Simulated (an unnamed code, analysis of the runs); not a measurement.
# linear Ge chain: one bond drawn out, part 4 of 4

Aim: how does the conductance of a linear Ge chain fall as one bond is opened?

unnamed code; DFT PBEsol, plane waves, PAW; relaxation of a chain's period (the session's first sound run).

So far, conductance of the junction (G₀): step 4 (the open system, stretch of the bond -0.2 Å) 2.92; step 8 (stretch of the bond 1.2 Å) 0.959; step 9 (stretch of the bond 1.8 Å) 0.275; step 11 (stretch of the bond 2.5 Å) 0.0543; step 12 (stretch of the bond 3.3 Å) 0.00824.

## Step 13: The open system, stretch of the bond 4.2 Å

Level of this step: DFT PBEsol, plane waves, PAW; transmission of a junction in a chain (unnamed code).

The bond is now opened by 4.2 Å, the other bonds kept.

The cell differs from the one that the last finished run ended in (c 33.614 → 34.514 Å).

The input, input.yaml:

```yaml
crystal:
  lattice:
    - [7.5, 0.0, 0.0]
    - [0.0, 7.5, 0.0]
    - [0.0, 0.0, 34.513724135]
  atoms:
    - { symbol: Ge, position: [0.5, 0.5, 0.0] }
    - { symbol: Ge, position: [0.5, 0.5, 0.067562252] }
    - { symbol: Ge, position: [0.5, 0.5, 0.135124504] }
    - { symbol: Ge, position: [0.5, 0.5, 0.202686757] }
    - { symbol: Ge, position: [0.5, 0.5, 0.270249009] }
    - { symbol: Ge, position: [0.5, 0.5, 0.337811261] }
    - { symbol: Ge, position: [0.5, 0.5, 0.527064235] }
    - { symbol: Ge, position: [0.5, 0.5, 0.594626487] }
    - { symbol: Ge, position: [0.5, 0.5, 0.662188739] }
    - { symbol: Ge, position: [0.5, 0.5, 0.729750991] }
    - { symbol: Ge, position: [0.5, 0.5, 0.797313243] }
    - { symbol: Ge, position: [0.5, 0.5, 0.864875496] }
    - { symbol: Ge, position: [0.5, 0.5, 0.932437748] }
kpoints:
  mp_grid: { grid: [1, 1, 4] }
scf:
  occupations: { method: fermi_dirac, width: 0.05 }
hamiltonian:
  xc: pbesol
output:
  transmission:
    e_range: [-2, 2]
    de: 0.035
    kmesh: [1, 1]
    reduced_basis: true
    leads: [[12, 0]]
  dos: { projected: true, e_range: [-4, 3] }
  write_potential: true
  write_density: true
  volumetric_format: npy
```

Launch:

```
> dft run input.yaml --threads 4 --pin off --max-ram 8192MiB --backend cpu --events-out ev --progress --plain --runs-dir out
```

Numbers of over 12 decimals in the logs are rounded to 6 here.

Log:

```text
[...]
Crystal: 13 atoms, lattice volume = 1941.397 Å³
Basis set: ecut = 420 eV, 37955 PW (Γ)
Bands: 110, of which v1, the nominal top of the filled ones, is band 91 counted from 1 (90 counted from 0)
Symmetry: 16 space group operations
[...]
k-points: 3 of 4
[...]
basis      : 497 plane waves across, 43 finite elements along
  points     : 1, standing for a mesh of 1 x 1
[...]
filled         : 76.7 meV under the level at which it is neutral
    channels       : 3.000000e0 a spin
[...]
junction   : crystal 0 to crystal 0, -1.86 to 30.32 Å
    transmission   : 1.021952e-3 a spin
[...]
conductance    : 1.4103e11 S/m² at 300 K (1.4109e11 on every other energy)
[...]
resistance     : 7.0880e0 Ω µm² beyond half of each lead's own
[key lines of the parts left out:]
SCF converged after 9 iterations
Free energy (F): -55272.067497 eV
Fermi energy:    -2.844558 eV
```

Elapsed: 39 s, on 4 threads of Arm Neoverse V1, shared host; peak memory 3.2 GiB; 2.4 min of CPU time.

The conductance is 0.00102 G₀, with 3 channels a spin open in the lead. The conductance is 0.12 times that of the last run that gave one. The lead's Hamiltonian steps by 117.8 meV, which the program calls too much for a lead. The largest term of the program's error estimate is 21 %.

## Step 14: Comparing the runs

Times are for 4 threads of Arm Neoverse V1, shared host. The series side by side:

| no. | stretch of the bond (Å) | conductance at 300 K (G₀) | time | memory (GiB) |
| --- | --- | --- | --- | --- |
| 1 | -0.2 | 2.921 | 38 s | 2.9 |
| 2 | 0.3 | 2.813 | 38 s | 2.9 |
| 3 | 0.7 | 2.045 | 40 s | 3.0 |
| 4 | 1.2 | 0.9591 | 40 s | 3.0 |
| 5 | 1.8 | 0.2748 | 41 s | 3.0 |
| 6 | 2.5 | 0.05430 | 43 s | 3.1 |
| 7 | 3.3 | 0.008240 | 43 s | 3.2 |
| 8 | 4.2 | 0.001024 | 39 s | 3.2 |

The runs together. Table of transmission by energy, zero at the Fermi level:

| energy (eV) | -0.2 | 0.3 | 1.2 | 1.8 | 3.3 | 4.2 |
| --- | --- | --- | --- | --- | --- | --- |
| -2.000 | 0.961 | 0.908 | 0.252 | 0.0634 | 0.00122 | 1.1e-4 |
| -1.790 | 0.964 | 0.914 | 0.268 | 0.0697 | 0.00145 | 1.4e-4 |
| -1.615 | 0.966 | 0.917 | 0.279 | 0.0748 | 0.00165 | 1.6e-4 |
| -1.405 | 0.968 | 0.921 | 0.292 | 0.0810 | 0.00192 | 2.0e-4 |
| -1.195 | 0.969 | 0.923 | 0.304 | 0.0877 | 0.00225 | 2.4e-4 |
| -0.985 | 2.50 | 1.85 | 0.351 | 0.0999 | 0.00270 | 3.0e-4 |
| -0.810 | 2.73 | 2.35 | 0.443 | 0.121 | 0.00328 | 3.7e-4 |
| -0.600 | 2.81 | 2.49 | 0.494 | 0.137 | 0.00396 | 4.6e-4 |
| -0.390 | 2.88 | 2.68 | 0.617 | 0.167 | 0.00495 | 6.0e-4 |
| -0.215 | 2.92 | 2.79 | 0.835 | 0.224 | 0.00644 | 7.8e-4 |
| -0.075 | 2.92 | 2.82 | 0.960 | 0.270 | 0.00780 | 9.5e-4 |
| -0.040 | 2.92 | 2.82 | 0.968 | 0.275 | 0.00805 | 9.9e-4 |
| -0.005 | 2.92 | 2.81 | 0.967 | 0.277 | 0.00825 | 0.00102 |
| 0.205 | 2.91 | 2.78 | 0.861 | 0.257 | 0.00888 | 0.00119 |
| 0.415 | 2.89 | 2.73 | 0.780 | 0.243 | 0.00975 | 0.00141 |
| 0.590 | 2.88 | 2.70 | 0.764 | 0.246 | 0.0109 | 0.00167 |
| 0.800 | 2.87 | 2.69 | 0.773 | 0.258 | 0.0127 | 0.00206 |
| 1.010 | 2.87 | 2.68 | 0.782 | 0.271 | 0.0148 | 0.00256 |
| 1.185 | 2.86 | 2.67 | 0.781 | 0.279 | 0.0168 | 0.00307 |
| 1.395 | 2.86 | 2.66 | 0.782 | 0.290 | 0.0197 | 0.00387 |
| 1.605 | 2.86 | 2.66 | 0.797 | 0.306 | 0.0235 | 0.00496 |
| 1.815 | 2.86 | 2.67 | 0.835 | 0.330 | 0.0285 | 0.00650 |

## Step 15: The trend

This step: exponential fit of the tunnelling conductance (analysis of the runs above).

A straight line through the logarithm tests for exponential decay.

Table of conductance of the junction by stretch of one bond:

| stretch of one bond (Å) | conductance of the junction (G₀) |
| --- | --- |
| 1.800 | 0.275 |
| 2.500 | 0.0543 |
| 3.300 | 0.00824 |
| 4.200 | 0.00102 |

Least-squares line through the logarithm of the conductance of the junction (ln values against stretch of one bond). The fit:

| slope | intercept | r.m.s. residual | points |
| --- | --- | --- | --- |
| -2.333 | 2.91 | 0.007185 | 4 |

By hand, from the two widest gaps: β = ln(0.00824 / 0.00102) / 0.9 Å = 2.32 per Å. With G ∝ exp(−2κd), κ = 1.159 Å⁻¹, and a flat barrier of ħ²κ²/2m = 3.81 eV·Å² × κ² = 5.11 eV would give it.

## Step 16: A repeat with changed settings: scf.mixing.preconditioner = "none"

This step: DFT PBEsol, plane waves, PAW; transmission of a junction in a chain; changed: scf.mixing.preconditioner = "none" (unnamed code).

The atoms of the transmission run (1.2 Å) are kept and the input is varied, to see whether the result depends on it.

input.yaml, the sections that differ from step 13:

```yaml
crystal:
  lattice:
    - [7.5, 0.0, 0.0]
    - [0.0, 7.5, 0.0]
    - [0.0, 0.0, 31.513724135]
  atoms:
    - { symbol: Ge, position: [0.5, 0.5, 0.0] }
    - { symbol: Ge, position: [0.5, 0.5, 0.07399395] }
    - { symbol: Ge, position: [0.5, 0.5, 0.1479879] }
    - { symbol: Ge, position: [0.5, 0.5, 0.221981851] }
    - { symbol: Ge, position: [0.5, 0.5, 0.295975801] }
    - { symbol: Ge, position: [0.5, 0.5, 0.369969751] }
    - { symbol: Ge, position: [0.5, 0.5, 0.482042349] }
    - { symbol: Ge, position: [0.5, 0.5, 0.556036299] }
    - { symbol: Ge, position: [0.5, 0.5, 0.630030249] }
    - { symbol: Ge, position: [0.5, 0.5, 0.704024199] }
    - { symbol: Ge, position: [0.5, 0.5, 0.778018149] }
    - { symbol: Ge, position: [0.5, 0.5, 0.8520121] }
    - { symbol: Ge, position: [0.5, 0.5, 0.92600605] }
scf:
  occupations: { method: fermi_dirac, width: 0.05 }
  mixing: { preconditioner: none }
# kpoints, hamiltonian, output: as in step 13
```

Log:

```text
[...]
Crystal: 13 atoms, lattice volume = 1772.647 Å³
Basis set: ecut = 420 eV, 34633 PW (Γ)
Bands: 110, of which v1, the nominal top of the filled ones, is band 91 counted from 1 (90 counted from 0)
Symmetry: 16 space group operations
[...]
k-points: 3 of 4
[...]
SCF iter   1: F=—  HF=-55272.390177 eV  |F-HF|=—  |Δ(HF+E_count)|=         —  Δρ=3.94e-3  dr2=2.96e0  ethr=1.77e-3  ⟨swp⟩=5.7  Hψ=1110  notcnv=0  defer=7
[...]
SCF iter  15: F=-55272.239910 eV  HF=-55272.239910 eV  |F-HF|=2.55e-8  |Δ(HF+E_count)|=   4.66e-7  Δρ=1.77e-6  dr2=7.65e-8  ethr=5.49e-11  ⟨swp⟩=11.0  Hψ=981  notcnv=0
SCF 1 converged in 15 iterations: F = -55272.239910 eV  dr2 = 7.65e-8
[...]
transmission: 39 of 234 steps passed
transmission: 78 of 234 steps passed
[...]
transmission: 234 of 234 steps passed
[...]
SCF converged after 15 iterations
Free energy (F): -55272.239910 eV
[...]
Internal energy: -55272.157566 eV  (E = F + TS)
E sigma→0 (E₀):  -55272.198738 eV
Entropy (-TS):   -0.082343 eV (-6.334 meV/atom)
Fermi energy:    -2.697608 eV
[...]
--- Band table (eV) ---
  k-point 0: bands = [... 87 lower, -3.1949, -2.9450, -2.9450, -2.7361, -2.4797, -2.4797, -2.1430, -2.1430, ... 15 higher]
  k-point 1: bands = [... 87 lower, -3.2270, -2.9935, -2.8958, -2.8958, -2.5455, -2.5455, -2.0722, -2.0722, ... 15 higher]
  k-point 2: bands = [... 87 lower, -3.2562, -3.2350, -2.8394, -2.8394, -2.6135, -2.6135, -2.0010, -2.0010, ... 15 higher]
--- Transmission ---
  basis      : 497 plane waves across, 39 finite elements along
  points     : 1, standing for a mesh of 1 x 1
[...]
filled         : 51.8 meV under the level at which it is neutral
    channels       : 3.000000e0 a spin
[...]
junction   : crystal 0 to crystal 0, -1.86 to 27.32 Å
    transmission   : 9.665753e-1 a spin
[...]
conductance    : 1.3212e14 S/m² at 300 K (1.3205e14 on every other energy)
[...]
resistance     : 5.1490e-3 Ω µm² beyond half of each lead's own
```

It took 42 s on 4 threads; peak memory 3 GiB; 2.6 min of CPU time.

Numbers from this step:

```
energy at zero smearing                                      : -55272.1987 eV
transmission at the energy nearest the Fermi level, one spin : 0.9666
step of the lead's Hamiltonian                               : 102.8 meV
conductance of the junction                                  : 0.9592 G₀
```

Transmission, one spin against energy, zero at the Fermi level:

energy (eV), transmission, one spin and a bar from the least value:
```
   -2.000      0.252 
   -1.895      0.260 
   -1.790      0.268 #
   -1.685      0.274 #
   -1.615      0.279 #
   -1.510      0.285 #
   -1.405      0.292 ##
   -1.300      0.298 ##
   -1.195      0.304 ##
   -1.090      0.350 ####
   -0.985      0.351 ####
   -0.915      0.384 ######
   -0.810      0.443 ########
   -0.705      0.473 #########
   -0.600      0.494 ##########
   -0.495      0.537 ############
   -0.390      0.617 ###############
   -0.285      0.741 ####################
   -0.215      0.835 ########################
   -0.110      0.942 #############################
   -0.040      0.968 ##############################
   -0.005      0.967 ##############################
    0.100      0.923 ############################
    0.205      0.861 ##########################
    0.310      0.811 #######################
    0.415      0.780 ######################
    0.485      0.769 ######################
    0.590      0.764 #####################
    0.695      0.767 ######################
    0.800      0.773 ######################
    0.905      0.779 ######################
    1.010      0.782 ######################
    1.115      0.782 ######################
    1.185      0.781 ######################
    1.290      0.780 ######################
    1.395      0.782 ######################
    1.500      0.787 ######################
    1.605      0.797 #######################
    1.710      0.813 ########################
    1.815      0.835 ########################
    1.885      0.852 #########################
```

It took 42 s against 40 s for the run it varies, and the conductance is 0.959 G₀ against 0.959 G₀.

The transmission at the energy nearest the Fermi level, one spin, channels at the energy nearest the Fermi level, one spin, step of the lead's Hamiltonian and conductance of the lead as this run defines it stay within 0.2 % plus 0.001 of the run it varies.

## Step 17: Outcome

| Item | Value |
| --- | --- |
| conductance, bond stretched by -0.2 Å | 2.92 G₀ |
| conductance, bond stretched by 0.3 Å | 2.81 G₀ |
| conductance, bond stretched by 0.7 Å | 2.04 G₀ |
| conductance, bond stretched by 1.2 Å | 0.959 G₀ |
| conductance, bond stretched by 1.8 Å | 0.275 G₀ |
| conductance, bond stretched by 2.5 Å | 0.0543 G₀ |
| conductance, bond stretched by 3.3 Å | 0.00824 G₀ |
| conductance, bond stretched by 4.2 Å | 0.00102 G₀ |
| mean slope of −ln G over the 4 widest gaps | 2.33 per Å, one decade in 0.99 Å |

The conductance falls from 2.92 G₀ to 0.00102 G₀ as the bond goes from -0.2 to 4.2 Å of stretch. If the last points tunnel through a flat barrier, the slope of 2.33 per Å, fitted over the 4 widest gaps, answers to an apparent barrier of 5.2 eV; this is no work function, since the chain's confinement and orbital character enter. The other bonds were kept at the relaxed length, so the jump to contact of a real chain is absent. Transport is coherent and elastic here: the atoms are frozen, so scattering by vibrations plays no part. In 8 runs the program finds the step of the lead's Hamiltonian too large, so longer leads may change the transmission. One term of the program's error estimate for a conductance, of a junction or of the perfect wire, reaches 21 % in this session. The lead's cell of one atom keeps the chain straight and evenly spaced; a zigzag or dimerised form may lie lower.

[Logs are printed without paths, hosts, clocks, repeated set-up lines and the standing remarks that a program may print on its own settings, such as how far it seeks lower states.]

[Hosts, paths, dates, database ids (printed as entryN), source tags and the programs' standing remarks are cut or masked in the printed files.]
